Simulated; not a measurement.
## Scatterers in a linear C chain

Which defect blocks the current most, and in which spin?

Main program and level: unnamed code; DFT PBE, plane waves, PAW; relaxation of a chain's period, in the first sound run; inputs show where later runs differ.

## Step 1: Starting point

The cell holds 1 atom: 1 C. Cell: a = 7.500 Å, b = 7.500 Å, c = 1.414 Å, α = 90.0°, β = 90.0°, γ = 90.0°. Vacuum lies along a and b. The structure's axis is c.

## Step 2: Relaxing the period

Band widths follow the bond lengths, so the chain is relaxed first. The atoms and the third cell vector are free; the box across stays fixed as vacuum. Moments are seeded so that a magnetic state can form if it lies lower. A Fermi-Dirac smearing is set since the result may be a metal. The pressure printed is a third of the stress's trace over the whole box, vacuum included; only the stress along the axis is relaxed.

Contents of input.yaml:

```yaml
crystal:
  lattice:
    - [7.5, 0.0, 0.0]
    - [0.0, 7.5, 0.0]
    - [0.0, 0.0, 1.4136]
  atoms:
    - { symbol: C, position: [0.5, 0.5, 0.0], spin: 0.3 }
magnetization:
  spin_polarized: true
kpoints:
  mp_grid: { grid: [1, 1, 57] }
scf:
  occupations: { method: fermi_dirac, width: 0.05 }
hamiltonian:
  xc: pbe
relax:
  cell: { fix: [a, b, alpha, beta, gamma] }
  max_steps: 60
```

The run is started by

```
$ dft run input.yaml --threads 4 --pin off --max-ram 8192MiB --backend cpu --events-out ev --progress --plain --runs-dir out
```

Numbers of over 12 decimals in the logs are rounded to 6 here.

Log:

```text
Engine: dft, aarch64-unknown-linux-gnu
Pseudopotentials: kind: paw
Pseudopotential: C, paw, valence charge 4, recommended cutoff 420 eV (normal), C.paw
Functional definition: PBE
  parameter kappa = 0.804
  parameter beta = 0.066725
  exchange = pbe_x(kappa = kappa, mu = beta*pi^2/3)
  correlation = pbe_c(beta = beta)
Crystal: 1 atoms, lattice volume = 79.515 Å³
Basis set: ecut = 420 eV, 1581 PW (Γ), exchange–correlation on 108×108×20 points (8 copies of the dense FFT grid, shifted against one another)
Bands: 7, of which v1, the nominal top of the filled ones, is band 2 counted from 1 (1 counted from 0)
Symmetry: 16 space group operations
Space group: P4/mmm (ITA 123), of the structure as read, at distance tolerance 4.3e-5 Å
Magnetic group: BNS 123.339 (UNI 999), of the structure as read, at distance tolerance 4.3e-5 Å
k-points: 29 of 57
Non-local potential: C, projectors of the file, l = 0: 2, l = 1: 2, l = 2: 1
PAW form: soft (Blöchl's): semilocal exchange-correlation on the pseudo side does not see the compensation charge
PAW one-centre angular grid: C, 110 points (default); XC on 64 Gauss nodes
Initial density: superposition of atomic densities (neutral atoms: chi_scale 0, normalization atom)
Starting moments: Σ|m| = 0.3 μB on 1 of 1 site
Initial wavefunctions: pseudopotential atomic-orbital guess
Functional: x = pbe(κ = 0.804, μ = 0.219515), c = pbe(β = 0.066725)
SCF iter   1: F=—  HF=-249.711465 eV  |F-HF|=—  |Δ(HF+E_count)|=         —  Δρ=2.01e-2 (↑1.34e-2 ↓2.01e-2)  dr2=7.48e-1  dr2_m=2.95e-2  M=0.041 μB ∫|m|=0.043 μB  β_m=0.30  ethr=3.10e-3  ⟨swp⟩=6.2  Hψ=3228  notcnv=0
preconditioner: auto → none  [insulator: Δε(μ)=0.434 eV  Ē_g=16.226 eV  σ=0.050 eV  W_gap=0.55  n_scr=8 (ndim 8)  ℏωp=7.2 eV  f_vac=0.680  D(μ)=0.41/eV (n_scr^D=4)  ε∞_Penn≈1.2]
SCF iter   2: F=—  HF=-249.503551 eV  |F-HF|=—  |Δ(HF+E_count)|=   2.08e-1  Δρ=1.22e-2 (↑8.33e-3 ↓1.22e-2)  dr2=2.18e-1  dr2_m=1.57e-2  M=0.036 μB ∫|m|=0.037 μB  β_m=0.30  ethr=3.10e-3  ⟨swp⟩=2.9  Hψ=1193  notcnv=0  defer=30
SCF iter   3: F=—  HF=-249.434977 eV  |F-HF|=—  |Δ(HF+E_count)|=   6.86e-2  Δρ=4.55e-3 (↑4.55e-3 ↓3.76e-3)  dr2=8.30e-3  dr2_m=7.98e-3  M=0.034 μB ∫|m|=0.035 μB  β_m=0.30  ethr=3.10e-3  ⟨swp⟩=2.1  Hψ=727  notcnv=0  defer=30
SCF iter   4: F=—  HF=-249.438199 eV  |F-HF|=—  |Δ(HF+E_count)|=   3.22e-3  Δρ=2.61e-3 (↑2.15e-3 ↓2.61e-3)  dr2=5.02e-4  dr2_m=4.05e-3  M=0.032 μB ∫|m|=0.033 μB  β_m=0.30  ethr=2.07e-4  ⟨swp⟩=2.7  Hψ=694  notcnv=0  defer=43
SCF iter   5: F=—  HF=-249.439758 eV  |F-HF|=—  |Δ(HF+E_count)|=   1.56e-3  Δρ=1.74e-3 (↑1.74e-3 ↓1.72e-3)  dr2=5.59e-6  dr2_m=2.18e-3  M=0.030 μB ∫|m|=0.030 μB  β_m=0.30  ethr=1.26e-5  ⟨swp⟩=2.6  Hψ=577  notcnv=0  defer=43
SCF iter   6: F=—  HF=-249.440697 eV  |F-HF|=—  |Δ(HF+E_count)|=   9.39e-4  Δρ=1.31e-3 (↑1.29e-3 ↓1.31e-3)  dr2=6.82e-7  dr2_m=1.23e-3  M=0.027 μB ∫|m|=0.027 μB  β_m=0.30  ethr=1.40e-7  ⟨swp⟩=2.2  Hψ=710  notcnv=0  defer=42
SCF iter   7: F=—  HF=-249.441223 eV  |F-HF|=—  |Δ(HF+E_count)|=   5.27e-4  Δρ=9.98e-4 (↑9.98e-4 ↓9.97e-4)  dr2=1.62e-9  dr2_m=7.25e-4  M=0.023 μB ∫|m|=0.023 μB  β_m=0.30  ethr=1.70e-8  ⟨swp⟩=2.2  Hψ=511  notcnv=0  defer=42
Mixer restart at iter 7: flushing history
spin-set hold released at iteration 7 (site moments contracting): the magnetisation degrees of freedom join the quasi-Newton model from the next iteration; the mixer history was flushed
SCF iter   8: F=—  HF=-249.441537 eV  |F-HF|=—  |Δ(HF+E_count)|=   3.14e-4  Δρ=7.80e-4 (↑7.80e-4 ↓7.80e-4)  dr2=9.77e-10  dr2_m=4.44e-4  M=0.020 μB ∫|m|=0.020 μB  β_m=0.60  ethr=4.06e-11  ⟨swp⟩=3.6  Hψ=679  notcnv=0  defer=42
SCF iter   9: F=—  HF=-249.442087 eV  |F-HF|=—  |Δ(HF+E_count)|=   5.49e-4  Δρ=1.73e-4 (↑1.73e-4 ↓1.73e-4)  dr2=1.52e-10  dr2_m=2.18e-5  M=0.006 μB ∫|m|=0.006 μB  β_m=0.82  ethr=2.44e-11  ⟨swp⟩=4.2  Hψ=749  notcnv=0  defer=42
SCF iter  10: F=—  HF=-249.442121 eV  |F-HF|=—  |Δ(HF+E_count)|=   3.42e-5  Δρ=3.46e-5 (↑3.45e-5 ↓3.46e-5)  dr2=1.79e-10  dr2_m=8.69e-7  M=0.001 μB ∫|m|=0.001 μB  β_m=0.91  ethr=3.80e-12  ⟨swp⟩=4.6  Hψ=781  notcnv=0  defer=42
SCF iter  11: F=—  HF=-249.442122 eV  |F-HF|=—  |Δ(HF+E_count)|=   1.49e-6  Δρ=3.13e-6 (↑3.13e-6 ↓2.80e-6)  dr2=1.87e-10  dr2_m=6.39e-9  M=-0.000 μB ∫|m|=0.000 μB  β_m=0.96  ethr=3.80e-12  ⟨swp⟩=4.6  Hψ=972  notcnv=0
SCF iter  12: F=—  HF=-249.442122 eV  |F-HF|=—  |Δ(HF+E_count)|=   8.73e-9  Δρ=4.54e-7 (↑4.54e-7 ↓2.68e-7)  dr2=1.49e-10  dr2_m=7.64e-11  M=0.000 μB ∫|m|=0.000 μB  β_m=0.79  ethr=3.80e-12  ⟨swp⟩=3.0  Hψ=799  notcnv=0
SCF iter  13: F=—  HF=-249.442122 eV  |F-HF|=—  |Δ(HF+E_count)|=  5.48e-11  Δρ=1.67e-7 (↑1.63e-7 ↓1.67e-7)  dr2=2.23e-14  dr2_m=1.99e-11  M=0.000 μB ∫|m|=0.000 μB  β_m=0.82  ethr=3.72e-12  ⟨swp⟩=2.0  Hψ=681  notcnv=0
SCF iter  14: F=-249.442122 eV  HF=-249.442122 eV  |F-HF|=1.14e-13  |Δ(HF+E_count)|=  4.10e-11  Δρ=1.78e-8 (↑1.78e-8 ↓1.70e-8)  dr2=6.87e-15  dr2_m=2.18e-13  M=0.000 μB ∫|m|=0.000 μB  ethr=1.00e-12  ⟨swp⟩=2.0  Hψ=677  notcnv=0
WARN: the starting moments were not kept: the SCF closed with an absolute magnetisation of 7.0e-7 μB, where they sum to 0.3 μB in size (1 site). That is at most 0.1 of that sum. Measured as dr2_m measures the in/out step, that magnetisation stands 2.4e-13 eV from none, at or under the dr2_threshold of 1.0e-7 eV: it is no larger than a step whose dr2_m would equal this threshold. The system may hold no moment; this SC [...]
SCF 1 converged in 14 iterations: F = -249.442122 eV  dr2 = 6.87e-15
  greatest PAW one-centre occupation: 0.628 electrons in one spin orbital (limit 2), on the C atom at site 0 (counted from 0), in its partial waves of l = 0
relax step   1: F+E_penalty+E_count = -249.44212248 eV  Δ(F+E_penalty+E_count) = +0.000e0 eV  max|allowed force component| = 0.000e0 eV/Å  Δτ_max = 0.0000 Å  P = -6.616 GPa  Ω = 79.515 Å³  fix = [a, b, alpha, beta, gamma]  reactions: a +0.018, b +0.018 GPa  (14 SCF iters, dr2 threshold 1.00e-7 eV, accepted)
Crystal: 1 atoms, lattice volume = 75.639 Å³
Basis set: ecut = 420 eV, 1501 PW (Γ), exchange–correlation on 108×108×20 points (8 copies of the dense FFT grid, shifted against one another)
Initial density: handed on by an earlier stage of this run
Starting moments: Σ|m| = 0.3 μB on 1 of 1 site; this step starts from the density that it was given
Initial wavefunctions: those handed on with the density
iter 1 solved again at ethr=1.73e-3 eV; its pass at ethr=3.10e-3 eV (dr2=6.93e-2 eV) is discarded
[...]
SCF iter   6: F=-249.958714 eV  HF=-249.958714 eV  |F-HF|=1.22e-8  |Δ(HF+E_count)|=   4.55e-7  Δρ=4.52e-6 (↑4.50e-6 ↓4.52e-6)  dr2=1.76e-9  dr2_m=1.19e-8  M=0.000 μB ∫|m|=0.000 μB  β_m=0.96  ethr=2.14e-10  ⟨swp⟩=4.3  Hψ=956  notcnv=0
iter 7 did not close the SCF: its close was put off for a magnetic moment that had not settled (scf_convergence_deferred on its scf_iter line)
SCF iter   7: F=-249.958714 eV  HF=-249.958714 eV  |F-HF|=1.73e-11  |Δ(HF+E_count)|=   2.41e-8  Δρ=3.48e-7 (↑3.48e-7 ↓3.05e-7)  dr2=7.00e-11  dr2_m=3.65e-11  M=0.000 μB ∫|m|=0.000 μB  β_m=0.93  ethr=4.40e-11  ⟨swp⟩=1.5  Hψ=1160  notcnv=0
SCF iter   8: F=-249.958714 eV  HF=-249.958714 eV  |F-HF|=5.12e-13  |Δ(HF+E_count)|=  5.72e-11  Δρ=3.46e-8 (↑3.46e-8 ↓2.84e-8)  dr2=3.75e-13  dr2_m=4.71e-13  M=0.000 μB ∫|m|=0.000 μB  ethr=1.75e-12  ⟨swp⟩=1.0  Hψ=1104  notcnv=0
the starting moments were not kept: the SCF closed with an absolute magnetisation of 4.9e-7 μB, where they sum to 0.3 μB in size (1 site). That is at most 0.1 of that sum. Measured as dr2_m measures the in/out step, that magnetisation stands 1.4e-13 eV from none, at or under the dr2_threshold of 1.0e-7 eV: it is no larger than a step whose dr2_m would equal this threshold.
SCF 3 converged in 8 iterations: F = -249.958714 eV  dr2 = 3.75e-13
  greatest PAW one-centre occupation: 0.697 electrons in one spin orbital (limit 2), on the C atom at site 0 (counted from 0), in its partial waves of l = 0
relax step   3: F+E_penalty+E_count = -249.95871386 eV  Δ(F+E_penalty+E_count) = -1.302e-1 eV  max|allowed force component| = 0.000e0 eV/Å  Δτ_max = 0.0000 Å  P = +0.530 GPa  Ω = 71.762 Å³  energy of the carried Pulay correction = +2.330e-3 eV  fix = [a, b, alpha, beta, gamma]  reactions: a +0.033, b +0.033 GPa  (8 SCF iters, dr2 threshold 1.00e-7 eV, accepted)
[...]
relax step   4: F+E_penalty+E_count = -249.96041454 eV  Δ(F+E_penalty+E_count) = -1.701e-3 eV  max|allowed force component| = 0.000e0 eV/Å  Δτ_max = 0.0000 Å  P = +0.009 GPa  Ω = 72.160 Å³  energy of the carried Pulay correction = +2.201e-3 eV  fix = [a, b, alpha, beta, gamma]  reactions: a +0.033, b +0.033 GPa  (7 SCF iters, dr2 threshold 1.00e-7 eV, accepted)
[...]
relax step   5: F+E_penalty+E_count = -249.95914738 eV  Δ(F+E_penalty+E_count) = +1.267e-3 eV  max|allowed force component| = 0.000e0 eV/Å  Δτ_max = 0.0000 Å  P = -0.015 GPa  Ω = 72.160 Å³  fix = [a, b, alpha, beta, gamma]  reactions: a +0.013, b +0.013 GPa  stress off target by 7.21e-2 GPa on what of the cell is left free  SCF on the basis re-selected at this cell (its energy is not comparable with the rows above)  (5 SCF iters)
[...]
relax step   6: F+E_penalty+E_count = -249.95915804 eV  Δ(F+E_penalty+E_count) = -1.065e-5 eV  max|allowed force component| = 0.000e0 eV/Å  Δτ_max = 0.0000 Å  P = +0.008 GPa  Ω = 72.141 Å³  energy of the carried Pulay correction = +6.447e-6 eV  fix = [a, b, alpha, beta, gamma]  reactions: a +0.013, b +0.013 GPa  (6 SCF iters, dr2 threshold 1.30e-8 eV, accepted)
iter 1 solved again at ethr=7.34e-8 eV; its pass at ethr=3.10e-3 eV (dr2=2.94e-6 eV) is discarded
SCF iter   1: F=—  HF=-249.959146 eV  |F-HF|=—  |Δ(HF+E_count)|=         —  Δρ=7.31e-7 (↑7.31e-7 ↓7.31e-7)  dr2=1.34e-10  dr2_m=2.74e-13  M=0.000 μB ∫|m|=0.000 μB  β_m=0.30  ethr=7.34e-8  ⟨swp⟩=3.3  Hψ=4434  notcnv=0
eigensolver tolerance schedule: the retry pair's looser diagonalisation over-reported the residual by 21861.63 of it (diagonalisation noise at 1.07 of the residual, at the tolerance the schedule requests for it); recorded, not acted on — ethr = c·dr2/N_el stays at c = 1.0e-1
preconditioner: auto → none  [insulator: Δε(μ)=0.742 eV  Ē_g=19.161 eV  σ=0.050 eV  W_gap=0.75  n_scr=12 (ndim 8)  ℏωp=8.7 eV  f_vac=0.734  D(μ)=0.53/eV (n_scr^D=4)  ε∞_Penn≈1.2]
SCF iter   2: F=—  HF=-249.959146 eV  |F-HF|=—  |Δ(HF+E_count)|=   2.72e-8  Δρ=4.96e-7 (↑4.95e-7 ↓4.96e-7)  dr2=6.30e-11  dr2_m=9.57e-14  M=0.000 μB ∫|m|=0.000 μB  β_m=0.58  ethr=3.36e-12  ⟨swp⟩=3.1  Hψ=625  notcnv=0
SCF iter   3: F=—  HF=-249.959146 eV  |F-HF|=—  |Δ(HF+E_count)|=  2.38e-10  Δρ=1.14e-7 (↑1.07e-7 ↓1.14e-7)  dr2=1.54e-11  dr2_m=5.39e-14  M=0.000 μB ∫|m|=0.000 μB  β_m=0.49  ethr=1.58e-12  ⟨swp⟩=2.3  Hψ=522  notcnv=0
SCF iter   4: F=-249.959146 eV  HF=-249.959146 eV  |F-HF|=1.82e-12  |Δ(HF+E_count)|=  3.33e-12  Δρ=4.51e-8 (↑3.69e-8 ↓4.51e-8)  dr2=3.86e-12  dr2_m=3.41e-14  M=0.000 μB ∫|m|=0.000 μB  ethr=1.00e-12  ⟨swp⟩=4.8  Hψ=1007  notcnv=0
the starting moments were not kept: the SCF closed with an absolute magnetisation of 1.8e-7 μB, where they sum to 0.3 μB in size (1 site). That is at most 0.1 of that sum. Measured as dr2_m measures the in/out step, that magnetisation stands 2.2e-14 eV from none, at or under the dr2_threshold of 1.0e-11 eV: it is no larger than a step whose dr2_m would equal this threshold.
SCF 7 converged in 4 iterations: F = -249.959146 eV  dr2 = 3.86e-12
relax step   7: F+E_penalty+E_count = -249.95914607 eV  Δ(F+E_penalty+E_count) = +1.196e-5 eV  max|allowed force component| = 0.000e0 eV/Å  Δτ_max = 0.0000 Å  P = +0.008 GPa  Ω = 72.141 Å³  fix = [a, b, alpha, beta, gamma]  reactions: a +0.013, b +0.013 GPa  stress off target by 1.21e-3 GPa on what of the cell is left free  SCF on the basis re-selected at this cell (its energy is not comparable with the rows above)  (4 SCF iters)
basis re-selected at this cell: Δ(F+E_penalty+E_count) = +1.196e-5 eV, ΔP = +0.000 GPa vs the last step (what re-selecting the basis moved, of the pressure what is left beyond the Pulay correction that the steps carried, after the strain that the cell walked since its last selection, with what the two solves' SCF thresholds leave and, on support functions, any second-order correction that the steps lacked; it is no measure of the basis error at this ecutwfc). This SCF's stress stands 1.21e-3 GPa from its target on what of the cell is left free (relax.cell.stress_tol is 5.00e-2 GPa) and its largest allowed force component is 0.00e0 eV/Å (relax.f_tol is 1.00e-2 eV/Å): [rest of the remark cut]
SCF converged after 4 iterations
Magnetization: 0.0000 μB (2.0000 up, 2.0000 down)
Absolute magnetization: 0.0000 μB (∫|ρ↑−ρ↓|, with the PAW one-centre terms)
Spin contamination: 0.0000 ħ² per cell (⟨S²⟩ above its minimum at these occupations)
Per-site moments (μB) at R_I (Å): [(6.321165474888179e-8, 0.529038)]
Free energy (F): -249.959146 eV
Harris-Foulkes:  -249.959146 eV  (|F-HF|=1.82e-12)
Internal energy: -249.955200 eV  (E = F + TS)
E sigma→0 (E₀):  -249.957173 eV
Entropy (-TS):   -0.003946 eV (-3.946 meV/atom)
Fermi energy:    -3.929300 eV
--- Per-component energies (eV) ---
  E_band       = -48.247190
  E_kinetic    = 88.451185
  E_local      = -462.316646  (includes V_loc(G=0)·N_el)
  E_nonlocal   = 27.911891
  E_hartree    = 181.071619
  E_xc         = -46.660843
  E_vxc        = -57.552397  (∫ρ·V_xc dr)
  E_paw        = -99.421736  (= ΣΔE_a)
  E_vpaw       = -6.884434  (= ΣTr[D̂ρ^β])
  E_aug_tail   = 0.000008  (compensation charges beyond the density's cutoff)
  E_ewald      = 61.009323
  E_smearing   = -0.003946  (= −TS)
  E_closure    = 0.000000  (closes the sum)
  Σ components = -249.959146   (vs F -249.959146, Δ=0.00e0)
--- Forces (eV/Å), atoms counted from 1 ---
  atom   1  C      0.00000000    -0.00000000     0.00000000
  max |Σ_I F_I| component: 1.10e-29 eV/Å
--- Stress (GPa, compression-positive) ---
        0.013066       0.000000       0.000000
        0.000000       0.013066       0.000000
        0.000000       0.000000      -0.001206
  P = ⅓ Tr σ = 0.0083 GPa (0.083 kbar)
--- Relaxed structure (5 steps of the walk, 5 accepted, 2 SCFs on fresh bases) ---
  F+E_penalty+E_count = -249.95914607 eV   max|allowed force component| = 0.000e0 eV/Å   (the final SCF, on the basis selected at the relaxed cell)
  cell:  # Å, volume = 72.1415 Å³
    - [7.5, 0.0, 0.0]
    - [0.0, 7.5, 0.0]
    - [0.0, 0.0, 1.282516]
  atoms:
    - { symbol: C, position: [0.5, 0.5, 0.0] }
```

Elapsed: 4.7 s, on 4 threads of Arm Neoverse V2, shared host; peak memory 0.3 GiB.

Step by step:

```csv
step,energy less that of the first step (eV),largest force component (eV/Å),pressure (GPa),volume (Å³)
1,0.0000,0.0000,-6.62,79.52
2,-0.3864,0.0000,-3.76,75.64
3,-0.5166,0.0000,0.53,71.76
4,-0.5183,0.0000,0.01,72.16
5*,-0.5170,0.0000,-0.02,72.16
6,-0.5170,0.0000,0.01,72.14
7*,-0.5170,0.0000,0.01,72.14
```

Relaxation steps marked * repeat the geometry before them on a plane-wave basis chosen anew for their cell, so energy and pressure can jump there.

```
cell as run  before  after  change
      c (Å)   1.414  1.283  -9.3 %
```

The relaxed structure:

```xyz
1
Lattice="7.5000 0.0000 0.0000 0.0000 7.5000 0.0000 0.0000 0.0000 1.2825" Properties=species:S:1:pos:R:3
C     3.7500    3.7500    0.0000
```

This step gave:

| Quantity | Value |
| --- | --- |
| energy at zero smearing | -249.9572 eV |
| cell length along the wire | 1.283 Å |

The cell's length comes to 1.283 Å with no moment.

## Step 3: Bands of the perfect wire

This step: DFT PBE, plane waves, PAW; channels and complex bands of a perfect chain.

At the relaxed period the Bloch states of the perfect chain are found at each energy: those that move forward count the open channels, and those that decay describe how a disturbance dies away inside the wire itself. An energy step of 0.035 eV is under the 0.039 eV that the program asks for its thermal average at 300 K.

Contents of input.yaml:

```yaml
crystal:
  lattice:
    - [7.5, 0.0, 0.0]
    - [0.0, 7.5, 0.0]
    - [0.0, 0.0, 1.2825155507]
  atoms:
    - { symbol: C, position: [0.5, 0.5, 0.0] }
kpoints:
  mp_grid: { grid: [1, 1, 63] }
scf:
  occupations: { method: fermi_dirac, width: 0.05 }
hamiltonian:
  xc: pbe
output:
  transmission:
    e_range: [-2, 2]
    de: 0.035
    kmesh: [1, 1]
    reduced_basis: true
    leads: [[0, 0]]
```

Log:

```text
[...]
Crystal: 1 atoms, lattice volume = 72.141 Å³
Basis set: ecut = 420 eV, 1405 PW (Γ)
Bands: 6, of which v1, the nominal top of the filled ones, is band 2 counted from 1 (1 counted from 0)
Symmetry: 16 space group operations
[...]
k-points: 32 of 63
[...]
SCF iter   1: F=—  HF=-249.958402 eV  |F-HF|=—  |Δ(HF+E_count)|=         —  Δρ=3.15e-3  dr2=2.75e-3  ethr=1.77e-3  ⟨swp⟩=5.6  Hψ=1640  notcnv=0
[...]
SCF iter   6: F=-249.959571 eV  HF=-249.959571 eV  |F-HF|=7.53e-12  |Δ(HF+E_count)|=   2.72e-9  Δρ=1.62e-7  dr2=2.01e-11  ethr=7.36e-12  ⟨swp⟩=2.9  Hψ=792  notcnv=0
SCF 1 converged in 6 iterations: F = -249.959571 eV  dr2 = 2.01e-11
[...]
transmission: 2 of 12 steps passed
transmission: 4 of 12 steps passed
[...]
transmission: 12 of 12 steps passed
SCF converged after 6 iterations
Free energy (F): -249.959571 eV
[...]
Internal energy: -249.956000 eV  (E = F + TS)
E sigma→0 (E₀):  -249.957786 eV
Entropy (-TS):   -0.003571 eV (-3.571 meV/atom)
Fermi energy:    -3.691265 eV
[...]
--- Band table (eV; the first three rows and the last of 32) ---
[...]
--- Transmission ---
  basis      : 497 plane waves across, 2 finite elements along
  points     : 1, standing for a mesh of 1 x 1
  filling    : by the input's occupations and mesh, since the crystals that have channels conduct as metals do. If one of these is a semiconductor, that mesh has misplaced its level
  energies   : 115 from -2.000000 to 1.990000 eV about the Fermi level, 0.035000 eV apart; the leads are filled to 0.000000 eV, and channels, transmission and decay are at -0.005000 eV
  crystal 0  : C1, at the sites [0, 0], period 1.2825 Å: whole cells are its period
    offset         : up to 0.0000 Å between an atom of the period and one for which it stands
    filled         : 112.3 meV over the level at which it is neutral
    channels       : 2.000000e0 a spin
    conductance    : 2.7549e14 S/m² at 300 K; may be off by some 0.0 % by where its bands' edges are placed, 0.0 % from the distance to neutral
```

It took 3.4 s on 4 threads; peak memory 0.32 GiB; 10 s of CPU time.

This step gave:

* energy at zero smearing: -249.9578 eV
* channels at the energy nearest the Fermi level, one spin: 2
* conductance of the lead as this run defines it: 2.000 G₀
* band gap: 0 eV

The open channels of the lead, one spin stays at 2 for energy from -2 to 1.99 eV.

The slowest values at each energy, most degenerate partners merged, listed up to 1.5 1/Å. The Im kz of the slowest decaying states by energy, zero at the Fermi level:

```
energy (eV)  decay 1 (Å⁻¹)  decay 2 (Å⁻¹)  decay 3 (Å⁻¹)  decay 4 (Å⁻¹)
     -2.000          0.866           1.27           1.47              -
     -1.790          0.867           1.25           1.45           1.50
     -1.615          0.868           1.23           1.43           1.48
     -1.405          0.869           1.20           1.41           1.46
     -1.195          0.870           1.18           1.39           1.44
     -0.985          0.870           1.16           1.37           1.42
     -0.810          0.869           1.14           1.36           1.41
     -0.600          0.868           1.11           1.33           1.39
     -0.390          0.867           1.09           1.31           1.37
     -0.215          0.865           1.06           1.30           1.35
     -0.005          0.863           1.04           1.27           1.33
      0.205          0.860           1.01           1.25           1.31
      0.415          0.857          0.980           1.23           1.29
      0.590          0.854          0.955           1.21           1.27
      0.800          0.850          0.925           1.19           1.25
      1.010          0.846          0.894           1.17           1.22
      1.185          0.841          0.867           1.15           1.20
      1.395          0.834          0.836           1.12           1.18
      1.605          0.799          0.830           1.10           1.16
      1.815          0.762          0.824           1.07           1.13
```

By hand: the program gives 2.7549 × 10^14 S/m² over the cell's cross-section of 56.25 Å² = 5.625 × 10^-19 m², so one cell conducts 1.550 × 10^-4 S. Divided by G0 = 2e²/h = 7.748 × 10^-5 S this is 2.00 G0, a resistance of 6.45 kΩ.

At the computed energy nearest the Fermi level there are 2 channels a spin, and the thermal average gives 2.00 G₀.

[end of part 1 of 5]

[Logs are printed without paths, hosts, clocks, repeated set-up lines and the standing remarks that a program may print on its own settings, such as how far it seeks lower states.]

[Hosts, paths, dates, database ids (printed as entryN), source tags and the programs' standing remarks are cut or masked in the printed files.]
